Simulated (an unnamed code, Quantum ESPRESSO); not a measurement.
# Mg(0001), 4 layers against a metal electrode, part 2 of 5

Aim: potential against charge for Mg(0001), 4 layers facing a metal electrode, and the capacitance that follows.

Quantum ESPRESSO 7.5; plane-wave DFT, PBE, GBRV ultrasoft pseudopotentials; geometry by the unnamed code with PAW datasets.

So far. Step 2 (Relaxation with the unnamed code):  Held were the atoms numbered 1 and 2; the forces quoted are those on the free ones.

**3. SCF with pw.x: charge -0.0268 e**

ESM with bc3 puts vacuum below and a metal electrode at the cell's upper end, z = c/2, which holds the counter charge and sets the zero of potential. tot_charge counts missing electrons, so a negative value adds electrons. The energies and forces that the log prints for charged cells are not used here.

Level of this step: plane-wave DFT, PBE, GBRV ultrasoft pseudopotentials (Quantum ESPRESSO 7.5).

q0.in reads:

```
&control
  prefix = 'q0'
  outdir = './out'
  pseudo_dir = './pseudo'
  calculation = 'scf'
  tprnfor = .true.
/
&system
  ibrav = 0
  nat = 4
  ntyp = 1
  ecutwfc = 40
  ecutrho = 200
  occupations = 'smearing'
  smearing = 'mv'
  degauss = 0.02
  assume_isolated = 'esm'
  esm_bc = 'bc3'
  tot_charge = -0.0268
/
&electrons
  conv_thr = 1e-08
  mixing_beta = 0.4
  electron_maxstep = 120
  mixing_mode = 'local-TF'
/
ATOMIC_SPECIES
  Mg  24.3050  mg_pbe_v1.4.uspp.F.UPF
CELL_PARAMETERS angstrom
  3.20999999997226 0.00000000000000 0.00000000000000
  1.60499999998613 2.77994154612402 0.00000000000000
  0.00000000000000 0.00000000000000 22.81956000000000
ATOMIC_POSITIONS crystal
  Mg  0.666666666667 0.666666666667 -0.106588783306
  Mg  0.000000000000 0.000000000000 0.007634277994
  Mg  0.666666666667 0.666666666667 0.122238698035
  Mg  0.000000000000 0.000000000000 0.238054946545
K_POINTS automatic
  12 12 1 0 0 0
```

On the command line:

```
OMP_NUM_THREADS=1 mpirun -n 4 pw.x -nk 4 -in q0.in > q0.out
```

Output:

```text
Program PWSCF v.7.5 starts
[citation notice left out]

     Parallel version (MPI & OpenMP), running on       4 processor cores
     Number of MPI processes:                 4
     Threads/MPI process:                     1

     MPI processes distributed on     1 nodes
[...]
Current dimensions of program PWSCF are:
     Max number of different atomic species (ntypx) = 10
     Max number of k-points (npk) =  40000
     Max angular momentum in pseudopotentials (lmaxx) =  4
     Message from routine setup:
     using ibrav=0 with symmetry is DISCOURAGED, use correct ibrav instead

     K-points division:     npool     =       4
     Subspace diagonalization in iterative solution of the eigenvalue problem:
     a serial algorithm will be used

     G-vector sticks info
     --------------------
     sticks:   dense  smooth     PW     G-vecs:    dense   smooth      PW
     Sum         511     409    121                65781    46985    8293

     Using Slab Decomposition

     bravais-lattice index     =            0
     lattice parameter (alat)  =       6.0660  a.u.
     unit-cell volume          =    1374.1830 (a.u.)^3
     number of atoms/cell      =            4
     number of atomic types    =            1
     number of electrons       =        40.03
     number of Kohn-Sham states=           24
     kinetic-energy cutoff     =      40.0000  Ry
     charge density cutoff     =     200.0000  Ry
     scf convergence threshold =      1.0E-08
     mixing beta               =       0.4000
     number of iterations used =            8  local-TF  mixing
     Exchange-correlation=  SLA  PW   PBX  PBC
                           (   1   4   3   4   0   0   0)

     Effective Screening Medium Method
     =================================
     Boundary Conditions: Vacuum-Slab-Metal
     total charge in unit cell        =  -0.0268
     grid points for fit at edges     =        4

     celldm(1)=   6.066021  celldm(2)=   0.000000  celldm(3)=   0.000000
     celldm(4)=   0.000000  celldm(5)=   0.000000  celldm(6)=   0.000000

     crystal axes: (cart. coord. in units of alat)
               a(1) = (   1.000000   0.000000   0.000000 )
               a(2) = (   0.500000   0.866025   0.000000 )
               a(3) = (   0.000000   0.000000   7.108897 )

     reciprocal axes: (cart. coord. in units 2 pi/alat)
               b(1) = (  1.000000 -0.577350  0.000000 )
               b(2) = (  0.000000  1.154701  0.000000 )
               b(3) = (  0.000000  0.000000  0.140669 )

     PseudoPot. # 1 for Mg read from file:
     ./pseudo/mg_pbe_v1.4.uspp.F.UPF
     Pseudo is Ultrasoft, Zval = 10.0
     Generated by new atomic code, or converted to UPF format
     Using radial grid of  821 points,  7 beta functions with:
                l(1) =   0
                l(2) =   0
                l(3) =   0
                l(4) =   1
                l(5) =   1
                l(6) =   2
                l(7) =   2
     Q(r) pseudized with  8 coefficients,  rinner =    1.200   1.200   1.200
                                                       1.200   1.200

     atomic species   valence    mass     pseudopotential
     Mg               10.00    24.30500     Mg( 1.00)

      6 Sym. Ops. (no inversion) found

   Cartesian axes

     site n.     atom                  positions (alat units)
         1        Mg     tau(   1) = (   1.0000000   0.5773503  -0.7577287  )
         2        Mg     tau(   2) = (   0.0000000   0.0000000   0.0542713  )
         3        Mg     tau(   3) = (   1.0000000   0.5773503   0.8689823  )
         4        Mg     tau(   4) = (   0.0000000   0.0000000   1.6923081  )

     number of k points=    19  Marzari-Vanderbilt smearing, width (Ry)=  0.0200
                       cart. coord. in units 2pi/alat
        k(    1) = (   0.0000000   0.0000000   0.0000000), wk =   0.0138889
        k(    2) = (   0.0000000   0.0962250   0.0000000), wk =   0.0833333
        k(    3) = (   0.0000000   0.1924501   0.0000000), wk =   0.0833333
        k(    4) = (   0.0000000   0.2886751   0.0000000), wk =   0.0833333
        k(    5) = (   0.0000000   0.3849002   0.0000000), wk =   0.0833333
        k(    6) = (   0.0000000   0.4811252   0.0000000), wk =   0.0833333
        k(    7) = (   0.0000000  -0.5773503   0.0000000), wk =   0.0416667
        k(    8) = (   0.0833333   0.1443376   0.0000000), wk =   0.0833333
        k(    9) = (   0.0833333   0.2405626   0.0000000), wk =   0.1666667
        k(   10) = (   0.0833333   0.3367877   0.0000000), wk =   0.1666667
[...]
k(   19) = (   0.3333333  -0.5773503   0.0000000), wk =   0.0277778

     Dense  grid:    65781 G-vectors     FFT dimensions: (  27,  27, 200)

     Smooth grid:    46985 G-vectors     FFT dimensions: (  25,  25, 180)

     Initial potential from superposition of free atoms

     starting charge      38.7991, renormalised to      40.0268

     negative rho (up, down):  5.619E-04 0.000E+00
     Starting wfcs are   20 randomized atomic wfcs +    4 random wfcs

     Self-consistent Calculation

     iteration #  1     ecut=    40.00 Ry     beta= 0.40
     Davidson diagonalization with overlap
     c_bands:  1 eigenvalues not converged
     c_bands:  1 eigenvalues not converged
     c_bands:  1 eigenvalues not converged
     ethr =  1.00E-02,  avg # of iterations = 19.3

     negative rho (up, down):  3.364E-03 0.000E+00

     total energy              =    -501.31940706 Ry
     estimated scf accuracy    <       1.83890473 Ry

     iteration #  2     ecut=    40.00 Ry     beta= 0.40
[...]
negative rho (up, down):  6.218E-03 0.000E+00

[...]
total energy              =    -501.21580435 Ry
     estimated scf accuracy    <       0.52855672 Ry

     iteration #  3     ecut=    40.00 Ry     beta= 0.40
[...]
negative rho (up, down):  9.773E-03 0.000E+00

[...]
total energy              =    -501.22181873 Ry
     estimated scf accuracy    <       0.13272663 Ry

     iteration #  4     ecut=    40.00 Ry     beta= 0.40
[...]
c_bands:  2 eigenvalues not converged
[...]
negative rho (up, down):  1.886E-02 0.000E+00

[...]
total energy              =    -501.21838814 Ry
[...]
negative rho (up, down):  9.589E-03 0.000E+00

[...]
total energy              =    -501.25615613 Ry
     estimated scf accuracy    <       0.00858765 Ry

     iteration #  8     ecut=    40.00 Ry     beta= 0.40
[...]
c_bands:  1 eigenvalues not converged
[...]
negative rho (up, down):  7.660E-03 0.000E+00

[...]
total energy              =    -501.25645640 Ry
     estimated scf accuracy    <       0.00047314 Ry

     iteration #  9     ecut=    40.00 Ry     beta= 0.40
[...]
c_bands:  1 eigenvalues not converged
     c_bands:  2 eigenvalues not converged
     c_bands:  2 eigenvalues not converged
[...]
negative rho (up, down):  4.356E-03 0.000E+00

[...]
total energy              =    -501.25944036 Ry
     estimated scf accuracy    <       0.00331049 Ry

     iteration # 10     ecut=    40.00 Ry     beta= 0.40
[...]
c_bands:  2 eigenvalues not converged
     c_bands:  1 eigenvalues not converged
     c_bands:  2 eigenvalues not converged
[...]
negative rho (up, down):  3.146E-03 0.000E+00

[...]
total energy              =    -501.25861637 Ry
     estimated scf accuracy    <       0.00165389 Ry

     iteration # 11     ecut=    40.00 Ry     beta= 0.40
[...]
c_bands:  1 eigenvalues not converged
     c_bands:  1 eigenvalues not converged
     c_bands:  1 eigenvalues not converged
[...]
negative rho (up, down):  3.046E-06 0.000E+00

[...]
total energy              =    -501.25460704 Ry
     estimated scf accuracy    <       0.00166439 Ry

     iteration # 12     ecut=    40.00 Ry     beta= 0.40
[...]
c_bands:  1 eigenvalues not converged
     c_bands:  2 eigenvalues not converged
     c_bands:  1 eigenvalues not converged
     c_bands:  2 eigenvalues not converged
[...]
negative rho (up, down):  2.073E-05 0.000E+00

[...]
total energy              =    -501.25374025 Ry
     estimated scf accuracy    <       0.00007723 Ry

     iteration # 13     ecut=    40.00 Ry     beta= 0.40
[...]
c_bands:  1 eigenvalues not converged
     c_bands:  1 eigenvalues not converged
[...]
negative rho (up, down):  1.279E-05 0.000E+00

[...]
total energy              =    -501.25437891 Ry
     estimated scf accuracy    <       0.00014577 Ry

     iteration # 14     ecut=    40.00 Ry     beta= 0.40
[...]
c_bands:  1 eigenvalues not converged
[...]
negative rho (up, down):  2.008E-05 0.000E+00

[...]
total energy              =    -501.25462626 Ry
     estimated scf accuracy    <       0.00002449 Ry

     iteration # 15     ecut=    40.00 Ry     beta= 0.40
[...]
c_bands:  1 eigenvalues not converged
[...]
negative rho (up, down):  6.880E-05 0.000E+00

[...]
total energy              =    -501.25505207 Ry
     estimated scf accuracy    <       0.00000779 Ry

     iteration # 16     ecut=    40.00 Ry     beta= 0.40
[...]
negative rho (up, down):  5.362E-05 0.000E+00

[...]
total energy              =    -501.25497938 Ry
     estimated scf accuracy    <       0.00000061 Ry

     iteration # 17     ecut=    40.00 Ry     beta= 0.40
[...]
negative rho (up, down):  4.116E-05 0.000E+00

[...]
total energy              =    -501.25482835 Ry
     estimated scf accuracy    <       0.00000023 Ry

     iteration # 18     ecut=    40.00 Ry     beta= 0.40
[...]
negative rho (up, down):  2.232E-05 0.000E+00

[...]
total energy              =    -501.25483558 Ry
     estimated scf accuracy    <       0.00000018 Ry

     iteration # 19     ecut=    40.00 Ry     beta= 0.40
[...]
negative rho (up, down):  2.519E-05 0.000E+00

[...]
total energy              =    -501.25488583 Ry
     estimated scf accuracy    <       0.00000022 Ry

     iteration # 20     ecut=    40.00 Ry     beta= 0.40
[...]
negative rho (up, down):  2.638E-05 0.000E+00

[...]
total energy              =    -501.25492336 Ry
     estimated scf accuracy    <       0.00000005 Ry

     iteration # 21     ecut=    40.00 Ry     beta= 0.40
[...]
negative rho (up, down):  2.452E-05 0.000E+00

[...]
End of self-consistent calculation

          k = 0.0000 0.0000 0.0000 (  5775 PWs)   bands (ev):

   -77.8659 -77.8574 -77.6137 -77.5981 -44.6537 -44.6469 -44.6124 -44.6124
   -44.6033 -44.6033 -44.3922 -44.3712 -44.3690 -44.3690 -44.3533 -44.3533
    -8.1901  -7.4205  -6.1524  -4.4191  -2.6801  -0.5838   0.6393   1.6500

          k = 0.0000 0.0962 0.0000 (  5833 PWs)   bands (ev):

   -77.8658 -77.8573 -77.6136 -77.5980 -44.6535 -44.6467 -44.6138 -44.6127
   -44.6048 -44.6037 -44.3919 -44.3719 -44.3698 -44.3694 -44.3547 -44.3536
    -8.0545  -7.2857  -6.0188  -4.2861  -2.5537  -0.4555   0.7721   1.7807

          k = 0.0000 0.1925 0.0000 (  5831 PWs)   bands (ev):

   -77.8655 -77.8570 -77.6132 -77.5976 -44.6530 -44.6462 -44.6179 -44.6137
   -44.6088 -44.6047 -44.3911 -44.3755 -44.3705 -44.3703 -44.3587 -44.3546
    -7.6490  -6.8827  -5.6193  -3.8891  -2.1745  -0.0744   1.1652   2.1621

          k = 0.0000 0.2887 0.0000 (  5849 PWs)   bands (ev):

   -77.8650 -77.8566 -77.6128 -77.5972 -44.6523 -44.6455 -44.6234 -44.6151
   -44.6144 -44.6061 -44.3900 -44.3809 -44.3719 -44.3704 -44.3640 -44.3560
    -6.9774  -6.2153  -4.9580  -3.2346  -1.5425   0.5256   1.7901   2.4464

          k = 0.0000 0.3849 0.0000 (  5862 PWs)   bands (ev):

   -77.8646 -77.8562 -77.6124 -77.5968 -44.6516 -44.6448 -44.6289 -44.6199
   -44.6165 -44.6075 -44.3891 -44.3863 -44.3733 -44.3707 -44.3691 -44.3574
    -6.0456  -5.2896  -4.0428  -2.3451  -0.6602   0.1552   0.8860   1.5960

          k = 0.0000 0.4811 0.0000 (  5880 PWs)   bands (ev):

   -77.8643 -77.8558 -77.6120 -77.5965 -44.6511 -44.6443 -44.6329 -44.6239
   -44.6175 -44.6085 -44.3907 -44.3882 -44.3744 -44.3731 -44.3704 -44.3584
    -4.8626  -4.1164  -2.8997  -1.9066  -1.0044  -0.9128   0.2031   0.5240

[...]
the Fermi energy is    -1.6477 ev

!    total energy              =    -501.25492657 Ry
     estimated scf accuracy    <          1.8E-09 Ry
     smearing contrib. (-TS)   =      -0.00092625 Ry
     internal energy E=F+TS    =    -501.25400033 Ry

     The total energy is F=E-TS. E is the sum of the following terms:
     one-electron contribution =  -20018.02235580 Ry
     hartree contribution      =    9989.48051984 Ry
     xc contribution           =     -67.40259186 Ry
     ewald contribution        =    9594.69042749 Ry

     convergence has been achieved in  21 iterations

     Forces acting on atoms (cartesian axes, Ry/au):

     atom    1 type  1   force =     0.00000000    0.00000000   -0.00186694
     atom    2 type  1   force =     0.00000000    0.00000000    0.00183098
     atom    3 type  1   force =     0.00000000    0.00000000   -0.00000113
     atom    4 type  1   force =     0.00000000    0.00000000    0.00019203

     Total force =     0.002622     Total SCF correction =     0.000157

[...]
=------------------------------------------------------------------------------=
   JOB DONE.
=------------------------------------------------------------------------------=
[...]
```

This step gave:

```
Fermi energy                                                   : -1.648 eV
vacuum line at the lower end of the cell, over the Fermi level : 3.789 eV
slope of the potential above                                   : -0.5411 eV/Å
vacuum line at the upper end of the cell, over the Fermi level : 1.649 eV
```

The potential energy, planar mean oscillates, so the rows of the table below give means over windows of 2.63 Å about each position, cut where the curve ends. Its maxima inside the range that stand out by 2 % of the span (Å: eV): -1.1: 0.980, 1.5: 1.04, 4.1: 1.10, 7.9: 3.31. Its minima: -2.4: -10.9, 0.2: -10.7, 2.7: -10.8, 5.5: -10.9.

Electrostatic potential energy of an electron; zero at the Fermi level. The potential energy, planar mean by z; means over each step:

z (Å), potential energy, planar mean (eV) and a bar from the least value:
```
   -10.10        3.8 ##############################
    -7.47        3.8 ##############################
    -4.84        3.2 ############################
    -2.21       -3.8 
     0.42       -3.7 
     3.05       -3.7 
     5.68       -3.6 #
     8.31        3.1 ###########################
    10.94        2.2 ########################
```

The run needed 21 iterations to bring the estimated error under 1e-08 Ry.

Inside the slab this potential holds the local part of the pseudopotentials, which can be repulsive at the nuclei; only its value in the vacuum has a meaning of its own.

Gauss's law asks for a slope of 180.95 q/A = -0.543 eV/Å in the gap; the run gives -0.541.

**4. Self-consistent run: charge -0.0134 e**

The charge is stepped; where the run before has converged, its density is the start.

q1.in, as its differences from the input of step 3:

```diff
@@ -1,3 +1,3 @@
 &control
-  prefix = 'q0'
+  prefix = 'q1'
   outdir = './out'
@@ -18,3 +18,3 @@
   esm_bc = 'bc3'
-  tot_charge = -0.0268
+  tot_charge = -0.0134
 /
@@ -25,2 +25,3 @@
   mixing_mode = 'local-TF'
+  startingpot = 'file'
 /
```

On the command line:

```
cp -r out/q0.save out/q1.save
OMP_NUM_THREADS=1 mpirun -n 4 pw.x -nk 4 -in q1.in > q1.out
```

Output:

```text
[banner, memory and clock lines left out]
Program PWSCF v.7.5 starts
[...]
Message from routine setup:
[...]
number of electrons       =        40.01
     number of Kohn-Sham states=           24
     kinetic-energy cutoff     =      40.0000  Ry
     charge density cutoff     =     200.0000  Ry
[...]
number of k points=    19  Marzari-Vanderbilt smearing, width (Ry)=  0.0200
[...]
Dense  grid:    65781 G-vectors     FFT dimensions: (  27,  27, 200)
[...]
The initial density is read from file :
[...]
negative rho (up, down):  2.451E-05 0.000E+00
     Starting wfcs are   20 randomized atomic wfcs +    4 random wfcs
[...]
negative rho (up, down):  3.255E-05 0.000E+00
[...]
estimated scf accuracy    <       0.37485125 Ry
[...]
negative rho (up, down):  8.631E-05 0.000E+00
[...]
estimated scf accuracy    <       0.12376420 Ry
[...]
negative rho (up, down):  3.949E-08 0.000E+00
[...]
estimated scf accuracy    <       0.00601404 Ry
[...]
estimated scf accuracy    <       0.00066675 Ry
[...]
estimated scf accuracy    <       0.00040065 Ry
[...]
estimated scf accuracy    <       0.00025207 Ry
[...]
estimated scf accuracy    <       0.00096195 Ry
[...]
estimated scf accuracy    <       0.00035497 Ry
[...]
estimated scf accuracy    <       0.00004330 Ry
[...]
estimated scf accuracy    <       0.00004095 Ry
[...]
negative rho (up, down):  1.130E-06 0.000E+00
[...]
estimated scf accuracy    <       0.00002224 Ry
[...]
negative rho (up, down):  4.598E-06 0.000E+00
[...]
estimated scf accuracy    <       0.00000423 Ry
[...]
negative rho (up, down):  3.586E-06 0.000E+00
[...]
estimated scf accuracy    <       0.00000131 Ry
[...]
negative rho (up, down):  2.736E-05 0.000E+00
[...]
estimated scf accuracy    <       0.00000191 Ry
[...]
negative rho (up, down):  2.308E-05 0.000E+00
[...]
estimated scf accuracy    <       0.00000027 Ry
[...]
negative rho (up, down):  2.397E-05 0.000E+00
[...]
estimated scf accuracy    <       0.00000005 Ry
[...]
negative rho (up, down):  2.708E-05 0.000E+00
[...]
estimated scf accuracy    <       0.00000003 Ry
[...]
negative rho (up, down):  2.832E-05 0.000E+00
[...]
the Fermi energy is    -2.6958 ev
!    total energy              =    -501.25240987 Ry
     estimated scf accuracy    <          6.2E-09 Ry
     smearing contrib. (-TS)   =      -0.00097780 Ry
     internal energy E=F+TS    =    -501.25143207 Ry
[...]
one-electron contribution =  -20014.93670968 Ry
     hartree contribution      =    9986.39337574 Ry
     xc contribution           =     -67.39852562 Ry
     ewald contribution        =    9594.69042749 Ry
     convergence has been achieved in  18 iterations
[...]
Total force =     0.002496     Total SCF correction =     0.000439
[...]
```

Hardware: 4 MPI ranks.

This step gave:

* Fermi energy: -2.696 eV
* vacuum line at the lower end of the cell, over the Fermi level: 3.784 eV
* slope of the potential above: -0.2705 eV/Å
* vacuum line at the upper end of the cell, over the Fermi level: 2.696 eV

The electrode's potential over the Fermi level goes from 1.649 to 2.696 eV, the far face's from 3.789 to 3.784 eV.

[end of part 2 of 5]

[Logs are printed without paths, hosts, clocks, repeated set-up lines and the standing remarks that a program may print on its own settings, such as how far it seeks lower states.]

[Hosts, paths, dates, database ids (printed as entryN), source tags and the programs' standing remarks are cut or masked in the printed files.]

[Maps of the electrostatic potential energy from the unnamed code leave out the sawtooth potential of an applied field or a dipole correction, so their vacuum need not be flat; planar profiles and work functions include it.]
